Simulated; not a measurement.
# Sc on Ir(100): change of the work function, part 2 of 5

Aim: the work function of Ir(100) at several coverages of Sc (bridge site), and the dipole that each adsorbate carries.

Plane-wave DFT, PBE, built-in PAW.

So far, work function, upper face (eV): step 2 (the clean slab) 5.56.

## (3) Adsorbate added, coverage 0.25 ML

System of this step: Sc/Ir(100). The cell holds 17 atoms: 16 Ir and 1 Sc. Cell: a = 5.431 Å, b = 5.431 Å, c = 26.713 Å, α = 90.0°, β = 90.0°, γ = 90.0°. Vacuum lies along c.

The clean slab as it ended is repeated in the plane and the adsorbate is set on one face; the cell's size fixes the coverage, and the k-mesh shrinks with it to keep the sampling density about even. Adsorbate and upper layers relax, since the dipole depends on the height.

input.yaml

```yaml
crystal:
  lattice:
    - [5.4305800796, 0.0, 0.0]
    - [0.0, 5.4305800796, 0.0]
    - [0.0, 0.0, 26.7133825798]
  atoms:
    - { symbol: Ir, position: [0.25, 0.25, 0.3369097857] }
    - { symbol: Ir, position: [0.0, 0.0, 0.4087838733] }
    - { symbol: Ir, position: [0.25, 0.25, 0.4824387945] }
    - { symbol: Ir, position: [0.0, 0.0, 0.5519138278] }
    - { symbol: Ir, position: [0.25, 0.75, 0.3369097857] }
    - { symbol: Ir, position: [0.0, 0.5, 0.4087838733] }
    - { symbol: Ir, position: [0.25, 0.75, 0.4824387945] }
    - { symbol: Ir, position: [0.0, 0.5, 0.5519138278] }
    - { symbol: Ir, position: [0.75, 0.25, 0.3369097857] }
    - { symbol: Ir, position: [0.5, 0.0, 0.4087838733] }
    - { symbol: Ir, position: [0.75, 0.25, 0.4824387945] }
    - { symbol: Ir, position: [0.5, 0.0, 0.5519138278] }
    - { symbol: Ir, position: [0.75, 0.75, 0.3369097857] }
    - { symbol: Ir, position: [0.5, 0.5, 0.4087838733] }
    - { symbol: Ir, position: [0.75, 0.75, 0.4824387945] }
    - { symbol: Ir, position: [0.5, 0.5, 0.5519138278] }
    - { symbol: Sc, position: [0.25, 0.0, 0.6630902143] }
kpoints:
  mp_grid: { grid: [6, 6, 1] }
hamiltonian:
  xc: pbe
scf:
  occupations: { method: fermi_dirac, width: 0.1 }
  convergence: { dr2_threshold: 1.0e-08 }
efield:
  axis: 3
  dipole_correction: true
  ramp_position: 0.97
  ramp_width: 0.06
relax:
  f_tol: 0.02
  max_steps: 60
  constraints: [{ sites: [0, 1, 4, 5, 8, 9, 12, 13] }]
output:
  bader: true
  dos: { projected: true, e_range: [-8, 4] }
  write_potential: true
  write_density: true
  volumetric_format: npy
  elf: true
```

Command:

```
$ dft run input.yaml --threads 8 --pin off --max-ram 12288MiB --backend cpu --events-out ev --progress --plain --runs-dir out
```

Numbers of over 12 decimals in the logs are rounded to 6 here.

Log:

```text
[...]
Crystal: 17 atoms, lattice volume = 787.810 Å³
Basis set: ecut = 420 eV, 15357 PW (Γ), exchange–correlation on 80×80×360 points (8 copies of the dense FFT grid, shifted against one another)
Bands: 170, of which v1, the nominal top of the filled ones, is band 142 counted from 1 (141 counted from 0)
Symmetry: 4 space group operations
[...]
k-points: 16 of 36
[...]
SCF iter   1: F=—  HF=-193089.446308 eV  |F-HF|=—  |Δ(HF+E_count)|=         —  Δρ=1.56e-2  dr2=2.18e1  ethr=1.77e-3  p=0.436 e·Å  D=1.00e-1 V/Å  ΔV_dip=-2.68 eV  dr2_dipole=5.76e0  V_vac-E_F(+/−)=2.52/5.20 eV  ⟨swp⟩=7.4  Hψ=11056  notcnv=0  defer=1
[...]
SCF iter  13: F=-193089.205653 eV  HF=-193089.205653 eV  |F-HF|=1.66e-9  |Δ(HF+E_count)|=   1.54e-8  Δρ=4.18e-7  dr2=5.41e-9  ethr=3.53e-12  p=0.404 e·Å  D=9.28e-2 V/Å  ΔV_dip=-2.48 eV  dr2_dipole=1.17e-9  V_vac-E_F(+/−)=3.08/5.56 eV  ⟨swp⟩=9.2  Hψ=17798  notcnv=0
SCF 1 converged in 13 iterations: F = -193089.205653 eV  dr2 = 5.41e-9
[...]
relax step   1: F+E_penalty+E_count = -193089.20565304 eV  Δ(F+E_penalty+E_count) = +0.000e0 eV  max|allowed force component| = 3.192e0 eV/Å  Δτ_max = 0.0000 Å  (13 SCF iters, accepted)
[...]
SCF iter  12: F=-193090.007409 eV  HF=-193090.007409 eV  |F-HF|=4.02e-9  |Δ(HF+E_count)|=   1.43e-8  Δρ=2.44e-7  dr2=8.10e-10  ethr=3.53e-12  p=0.439 e·Å  D=1.01e-1 V/Å  ΔV_dip=-2.70 eV  dr2_dipole=1.88e-13  V_vac-E_F(+/−)=2.87/5.56 eV  ⟨swp⟩=14.1  Hψ=19468  notcnv=0
SCF 2 converged in 12 iterations: F = -193090.007409 eV  dr2 = 8.10e-10
[...]
relax step   2: F+E_penalty+E_count = -193090.00740930 eV  Δ(F+E_penalty+E_count) = -8.018e-1 eV  max|allowed force component| = 3.601e0 eV/Å  Δτ_max = 0.1949 Å  (12 SCF iters, accepted)
SCF iter   1: F=—  HF=-193090.890917 eV  |F-HF|=—  |Δ(HF+E_count)|=         —  Δρ=5.01e-3  dr2=6.25e-1  ethr=1.88e-3  p=0.439 e·Å  D=1.01e-1 V/Å  ΔV_dip=-2.70 eV  dr2_dipole=1.04e-2  V_vac-E_F(+/−)=2.88/5.58 eV  ⟨swp⟩=4.1  Hψ=5343  notcnv=1  defer=22
[...]
SCF iter  11: F=-193090.836531 eV  HF=-193090.836531 eV  |F-HF|=2.31e-8  |Δ(HF+E_count)|=   2.79e-8  Δρ=5.29e-7  dr2=4.95e-9  ethr=3.53e-12  p=0.483 e·Å  D=1.11e-1 V/Å  ΔV_dip=-2.96 eV  dr2_dipole=5.42e-11  V_vac-E_F(+/−)=2.60/5.56 eV  ⟨swp⟩=15.1  Hψ=20297  notcnv=0
SCF 3 converged in 11 iterations: F = -193090.836531 eV  dr2 = 4.95e-9
relax step   3: F+E_penalty+E_count = -193090.83653074 eV  Δ(F+E_penalty+E_count) = -8.291e-1 eV  max|allowed force component| = 3.531e0 eV/Å  Δτ_max = 0.1946 Å  (11 SCF iters, accepted)
[...]
relax step   4: F+E_penalty+E_count = -193091.48007285 eV  Δ(F+E_penalty+E_count) = -6.435e-1 eV  max|allowed force component| = 2.628e0 eV/Å  Δτ_max = 0.1909 Å  (11 SCF iters, accepted)
[...]
relax step   5: F+E_penalty+E_count = -193091.84763964 eV  Δ(F+E_penalty+E_count) = -3.676e-1 eV  max|allowed force component| = 8.217e-1 eV/Å  Δτ_max = 0.1947 Å  (10 SCF iters, accepted)
[...]
relax step   6: F+E_penalty+E_count = -193091.99676568 eV  Δ(F+E_penalty+E_count) = -1.491e-1 eV  max|allowed force component| = 5.326e-1 eV/Å  Δτ_max = 0.2000 Å  (10 SCF iters, accepted)
[...]
relax step   7: F+E_penalty+E_count = -193092.01812594 eV  Δ(F+E_penalty+E_count) = -2.136e-2 eV  max|allowed force component| = 8.550e-2 eV/Å  Δτ_max = 0.0272 Å  (9 SCF iters, accepted)
SCF iter   1: F=—  HF=-193092.019848 eV  |F-HF|=—  |Δ(HF+E_count)|=         —  Δρ=4.98e-4  dr2=2.67e-3  ethr=3.16e-5  p=0.523 e·Å  D=1.20e-1 V/Å  ΔV_dip=-3.21 eV  dr2_dipole=8.89e-5  V_vac-E_F(+/−)=2.35/5.56 eV  ⟨swp⟩=2.0  Hψ=4847  notcnv=0  defer=24
[...]
SCF iter   8: F=-193092.018874 eV  HF=-193092.018874 eV  |F-HF|=1.31e-8  |Δ(HF+E_count)|=   7.39e-9  Δρ=3.97e-7  dr2=2.01e-9  ethr=3.53e-12  p=0.524 e·Å  D=1.20e-1 V/Å  ΔV_dip=-3.22 eV  dr2_dipole=8.47e-12  V_vac-E_F(+/−)=2.35/5.56 eV  ⟨swp⟩=12.8  Hψ=19715  notcnv=0
SCF 8 converged in 8 iterations: F = -193092.018874 eV  dr2 = 2.01e-9
relax step   8: F+E_penalty+E_count = -193092.01887431 eV  Δ(F+E_penalty+E_count) = -7.484e-4 eV  max|allowed force component| = 1.512e-2 eV/Å  Δτ_max = 0.0098 Å  (8 SCF iters, accepted)
NSCF: frozen V_eff on 16 k-points
[...]
SCF converged after 8 iterations
Free energy (F): -193092.018874 eV
[...]
Internal energy: -193091.318591 eV  (E = F + TS)
E sigma→0 (E₀):  -193091.668733 eV
Entropy (-TS):   -0.700283 eV (-41.193 meV/atom)
Fermi energy:    5.004952 eV
Dipole field:    D = 0.120358 V/Å  (p = 0.524002 e·Å, saw-weighted, corrected)
Work function:   Φ+ = 2.3477 eV   Φ− = 5.5628 eV
[...]
--- Forces (eV/Å), atoms counted from 1 ---
  atom   1  Ir     0.00000000     0.01991769     0.71282974
  atom   2  Ir     0.05075883     0.00000000    -0.55722422
  atom   3  Ir     0.00000000     0.00058509    -0.00741853
  atom   4  Ir    -0.00063371     0.00000000    -0.00073810
  atom   5  Ir     0.00000000    -0.01991769     0.71282974
  atom   6  Ir     0.14496131     0.00000000    -0.81969654
  atom   7  Ir    -0.00000000    -0.00058509    -0.00741853
  atom   8  Ir     0.00128453     0.00000000    -0.00227560
  atom   9  Ir     0.00000000    -0.02064176     0.69082621
  atom  10  Ir    -0.05075883     0.00000000    -0.55722422
  atom  11  Ir    -0.00000000     0.00014335    -0.01511943
  atom  12  Ir     0.00063371     0.00000000    -0.00073810
  atom  13  Ir     0.00000000     0.02064176     0.69082621
  atom  14  Ir    -0.14496131     0.00000000    -0.81969654
  atom  15  Ir    -0.00000000    -0.00014335    -0.01511943
  atom  16  Ir    -0.00128453     0.00000000    -0.00227560
  atom  17  Sc    -0.00000000     0.00000000    -0.00238541
  max |Σ_I F_I| component: 1.83e-5 eV/Å
--- Band table (eV; the first three rows and the last of 16) ---
  k-point 0: bands = [... 138 lower, 5.2842, 5.4896, 5.6245, 5.6778, 5.6889, 5.7398, 5.7495, 5.7597, ... 24 higher]
  k-point 1: bands = [... 138 lower, 5.2434, 5.2846, 5.3634, 5.3910, 5.4518, 5.5149, 5.5177, 5.6022, ... 24 higher]
  k-point 2: bands = [... 138 lower, 4.8135, 4.9575, 4.9977, 5.1807, 5.2436, 5.3641, 5.3801, 5.6916, ... 24 higher]
  k-point 15: bands = [... 138 lower, 3.7869, 3.8031, 4.3009, 4.4784, 4.4955, 4.5773, 4.6391, 4.6420, ... 24 higher]
--- Relaxed structure (8 steps of the walk, 8 accepted, 0 SCFs on fresh bases) ---
  F+E_penalty+E_count = -193092.01887431 eV   max|allowed force component| = 1.512e-2 eV/Å
  atoms:
    - { symbol: Ir, position: [0.25, 0.25, 0.3369097857] }
    - { symbol: Ir, position: [0.0, 0.0, 0.408784] }
    - { symbol: Ir, position: [0.25, 0.252507, 0.483228] }
    - { symbol: Ir, position: [-0.00773773, 0.0, 0.552075] }
    - { symbol: Ir, position: [0.25, 0.750000, 0.3369097857] }
    - { symbol: Ir, position: [0.0, 0.5, 0.408784] }
    - { symbol: Ir, position: [0.25, 0.747493, 0.483228] }
    - { symbol: Ir, position: [0.0011958, 0.5, 0.554442] }
    - { symbol: Ir, position: [0.750000, 0.25, 0.3369097857] }
    - { symbol: Ir, position: [0.5, 0.0, 0.408784] }
    - { symbol: Ir, position: [0.750000, 0.256280, 0.481782] }
    - { symbol: Ir, position: [0.507738, 0.0, 0.552075] }
    - { symbol: Ir, position: [0.750000, 0.750000, 0.3369097857] }
    - { symbol: Ir, position: [0.5, 0.5, 0.408784] }
    - { symbol: Ir, position: [0.750000, 0.743720, 0.481782] }
    - { symbol: Ir, position: [0.498804, 0.5, 0.554442] }
    - { symbol: Sc, position: [0.25, 0.0, 0.626706] }
--- Bader charges: 17 sites ---
  site symbol  charge [e]  shift [e]
     0     Ir     -0.0582     0.0000
     1     Ir      0.0497     0.0000
     2     Ir      0.0422     0.0000
     3     Ir     -0.4381     0.0002
     4     Ir     -0.0582     0.0000
     5     Ir      0.0597     0.0000
     6     Ir      0.0422     0.0000
     7     Ir     -0.2337     0.0000
     8     Ir     -0.0570     0.0000
     9     Ir      0.0498     0.0000
    10     Ir      0.0181     0.0000
    11     Ir     -0.4381     0.0002
    12     Ir     -0.0570     0.0000
    13     Ir      0.0597     0.0000
    14     Ir      0.0181     0.0000
    15     Ir     -0.2337     0.0000
    16     Sc      1.2347     0.0004
  estimated error of the sums over rays = 6.1e-4 e
```

Wall time 3 min (8 threads of Intel Xeon 6975P-C (Granite Rapids), shared host); peak memory 5.9 GiB; 22 min of CPU time.

Step by step:

```tsv
step	energy less that of the first step (eV)	largest force component (eV/Å)
1	0.0000	3.1922
2	-0.8018	3.6006
3	-1.6309	3.5310
4	-2.2744	2.6285
5	-2.6420	0.8217
6	-2.7911	0.5326
7	-2.8125	0.0855
8	-2.8132	0.0151
```

The run keeps the 4 symmetry operations that it works with, so distortions that break them were not tested.

The atoms that moved most (Å):

```tsv
atom	dx	dy	dz	length
Sc17	0.000	0.000	-0.972	0.972
Ir8	0.006	0.000	0.068	0.068
Ir16	-0.006	0.000	0.068	0.068
Ir12	0.042	0.000	0.004	0.042
Ir4	-0.042	0.000	0.004	0.042
Ir11	0.000	0.034	-0.018	0.038
Ir15	0.000	-0.034	-0.018	0.038
Ir3	0.000	0.014	0.021	0.025
```

The relaxed structure:

```xyz
17
Lattice="5.4306 0.0000 0.0000 0.0000 5.4306 0.0000 0.0000 0.0000 26.7134" Properties=species:S:1:pos:R:3
Ir    1.3576    1.3576    9.0000
Ir    0.0000    0.0000   10.9200
Ir    1.3576    1.3713   12.9087
Ir   -0.0420    0.0000   14.7478
Ir    1.3576    4.0729    9.0000
Ir    0.0000    2.7153   10.9200
Ir    1.3576    4.0593   12.9087
Ir    0.0065    2.7153   14.8110
Ir    4.0729    1.3576    9.0000
Ir    2.7153    0.0000   10.9200
Ir    4.0729    1.3917   12.8700
Ir    2.7573    0.0000   14.7478
Ir    4.0729    4.0729    9.0000
Ir    2.7153    2.7153   10.9200
Ir    4.0729    4.0388   12.8700
Ir    2.7088    2.7153   14.8110
Sc    1.3576    0.0000   16.7414
```

Numbers from this step:

- energy at zero smearing: -193091.6687 eV
- work function, upper face: 2.348 eV
- work function, lower face: 5.563 eV
- dipole along the normal: 0.5240 e·Å
- step between the vacuum levels: -3.215 eV

Running mean over 1.92 Å of the planar mean; the ramp of the sawtooth is left out. The electron's electrostatic potential energy less the Fermi level by z:

```tsv
z (Å)	electron's electrostatic potential energy less the Fermi level (eV)
3.5	5.56
4.0	5.56
4.5	5.56
5.0	5.56
5.5	5.55
6.0	5.51
6.5	5.35
7.0	4.74
7.5	2.22
8.0	-3.50
8.5	-9.49
9.0	-12.3
9.5	-13.0
10.0	-13.2
10.5	-13.3
11.0	-13.3
11.5	-13.0
12.0	-12.9
12.5	-13.2
13.0	-13.5
13.5	-13.6
14.0	-13.6
14.5	-13.1
15.0	-11.9
15.5	-8.35
16.0	-3.59
16.5	-0.642
17.0	-0.0883
17.5	0.377
18.0	1.30
18.5	1.93
19.0	2.18
19.5	2.27
20.0	2.32
20.5	2.34
21.0	2.34
21.5	2.35
22.0	2.35
22.5	2.35
23.0	2.35
23.5	2.35
```

The density of states has structure finer than the step of the table below, so its rows give means over 0.25 eV, whole bins alone (the curve runs from -8 to 1.98 eV). Peaks (eV: height): -5.350: 39.7, -3.370: 46.7, -3.250: 34.1, -3.100: 33.4, -3.040: 34.7, -2.770: 37.7, -1.980: 42.1.

Density of states against energy, zero at the Fermi level; means over each step:

```tsv
energy (eV)	density of states (states/eV a cell)
-7.75	2.91
-7.50	5.27
-7.25	9.96
-7.00	10.6
-6.75	13.8
-6.50	16.7
-6.25	17.7
-6.00	20.8
-5.75	18.4
-5.50	14.8
-5.25	17.8
-5.00	13.1
-4.75	15.0
-4.50	17.8
-4.25	19.6
-4.00	17.1
-3.75	16.7
-3.50	25.2
-3.25	30.0
-3.00	24.5
-2.75	21.3
-2.50	14.9
-2.25	21.2
-2.00	30.4
-1.75	20.4
-1.50	20.2
-1.25	22.9
-1.00	19.7
-0.75	22.3
-0.50	21.2
-0.25	22.4
0.00	21.1
0.25	20.1
0.50	17.2
0.75	24.0
1.00	22.1
1.25	13.3
1.50	13.5
1.75	12.9
```

Projected DOS per atom over height of the atomic layer and energy from the Fermi level. Layers: Ir4 Ir4 Ir4 Ir4 Sc from below.

Values in states/eV, 22 rows by 5 columns, each cell a mean:
```
0.42 0.33 0.39 0.56 5.19
0.62 0.68 0.65 0.62 2.13
1.33 1.58 1.52 1.03 1.38
1.23 1.02 1.03 0.95 0.95
1.71 1.15 0.96 1.21 0.73
1.75 1.11 0.91 1.32 0.83
1.65 0.91 1.02 1.26 0.71
1.33 0.95 1.16 1.50 0.95
2.23 1.05 1.11 1.69 0.86
1.49 0.78 0.73 1.58 0.56
1.29 0.75 0.80 1.66 0.42
1.75 1.85 1.78 1.72 0.31
1.00 1.11 1.26 1.41 0.24
1.03 1.30 1.18 1.03 0.10
0.98 1.15 1.04 1.04 0.08
0.87 0.98 0.85 0.89 0.05
0.81 1.17 1.04 0.91 0.05
0.91 1.57 1.47 0.94 0.07
0.56 1.34 1.57 0.75 0.07
0.28 1.00 1.16 0.45 0.04
0.25 0.73 0.77 0.32 0.04
0.10 0.29 0.30 0.13 0.02
```
Columns: height of the atomic layer (Å) from 9 to 16.7; rows upwards: energy from the Fermi level (eV) from -7.96 to 1.95.

Valence density in the ca plane at fractional y = 0.000, with atoms of Ir and Sc within 0.2 Å of it. It is the smooth field of the valence electrons, not physical close to the nuclei.

Ten even steps from '0' (0.0 e/Å³) to '9' (9.0 e/Å³), each cell a mean:
```
00000015884100000279730000000000000000000000
00000001331000000134310000000000000000000000
00000000000000000000000000000000000000000000
00000000000000000000000000000000000000000000
00000000110000000012100000000000000000000000
00000003663000000257520000000000000000000000
00000016996100000389830000000000000000000000
00000015884100000268720000000000000000000000
00000001331000000023210122100000000000000000
00000000000000000000000366300000000000000000
00000000000000000000000477400000000000000000
00000000110000000011100244200000000000000000
00000003663000000146410000000000000000000000
00000016996100000389830000000000000000000000
```
Columns run along c (16.0 Å, from fractional 0.29 to 0.89 of the cell), rows up along a (5.4 Å). Atoms in or near the plane, at fractional coordinates: Ir at (0.41, 0.00), Ir at (0.55, 0.99), Ir at (0.41, 0.50), Ir at (0.55, 0.51), Sc at (0.63, 0.25).

ELF in the ca plane at fractional y = 0.000, with atoms of Ir and Sc within 0.2 Å of it. It is the smooth field of the valence electrons, not physical close to the nuclei.

Ten even steps from '0' (0.00) to '9' (0.74), each cell a mean:
```
22223358788432223787875652111111000000000000
34433335775333333467744443211000000000000000
45544333443344443334444332100000000000000000
45544333444444444344554322100000000000000000
34443333553343333345543443110000000000000000
23333347886433223688864553111110000000000000
22222358669532223785875631001121100000000000
22223358788432223688876422111233210000000000
33433335775333333457654579831233321000000000
45544333443344444333443866961123321000000000
45544333444444444334543833972123321000000000
34443333553343333334443789951133321000000000
23333347886333233588865345421233211000000000
22222358669532223785876521001222110000000000
```
Columns run along c (16.0 Å, from fractional 0.29 to 0.89 of the cell), rows up along a (5.4 Å). Atoms in or near the plane, at fractional coordinates: Ir at (0.41, 0.00), Ir at (0.55, 0.99), Ir at (0.41, 0.50), Ir at (0.55, 0.51), Sc at (0.63, 0.25).

Electrostatic potential energy in the ca plane at fractional y = 0.000, with atoms of Ir and Sc within 0.2 Å of it. With pseudopotentials it is smooth inside the atoms' cores, unlike the true potential.

Ten even steps from '0' (-64 eV) to '9' (9 eV), each cell a mean:
```
99999962002799998400048999999999999999999999
99999985335899999742379999999999999999999999
99999998888999999987899999999999999999999999
99999999889999999988999999999999999999999999
99999987667999999865689999999999999999999999
99999973113799998510158999999999999999999999
99999961001699998300038999999999999999999999
99999962002799998410148888899999999999999999
99999985335899999753478755689999999999999999
99999998888999999988887400478999999999999999
99999999889999999999997300378999999999999999
99999987667999999876788532578999999999999999
99999973113799998621268877789999999999999999
99999961001699998400038999999999999999999999
```
Columns run along c (16.0 Å, from fractional 0.29 to 0.89 of the cell; values clipped at the 3rd and 97th percentile), rows up along a (5.4 Å). Atoms in or near the plane, at fractional coordinates: Ir at (0.41, 0.00), Ir at (0.55, 0.99), Ir at (0.41, 0.50), Ir at (0.55, 0.51), Sc at (0.63, 0.25).

The relaxation took 8 steps and lowered the energy by 2.8 eV; the largest force on the free atoms ends at 0.015 eV/Å.

By hand: a sheet of dipoles makes a step −p/(ε₀A) in the electron's potential. With e/ε₀ = 180.95 V·Å, p = 0.5240 e·Å and A = 29.49 Å², that is −180.95 × (0.5240) / 29.49 = -3.215 eV, and the two vacuum levels of the run differ by -3.215 eV.

The covered face has 2.35 eV, -3.21 eV against the clean one; the bare back face has moved by -0.01 eV, a measure of how thin the slab is.

[end of part 2 of 5]

[Logs are printed without paths, hosts, clocks, repeated set-up lines and the standing remarks that a program may print on its own settings, such as how far it seeks lower states.]

[Hosts, paths, dates, database ids (printed as entryN), source tags and the programs' standing remarks are cut or masked in the printed files.]

[Maps of the electrostatic potential energy from the program leave out the sawtooth potential of an applied field or a dipole correction, so their vacuum need not be flat; planar profiles and work functions include it.]

[The density of states shown here was stored with 400 of the rows of the run's finer table, so its peaks can read low, often by over a quarter, or be missed, and its means over a window can be off by a tenth or more.]
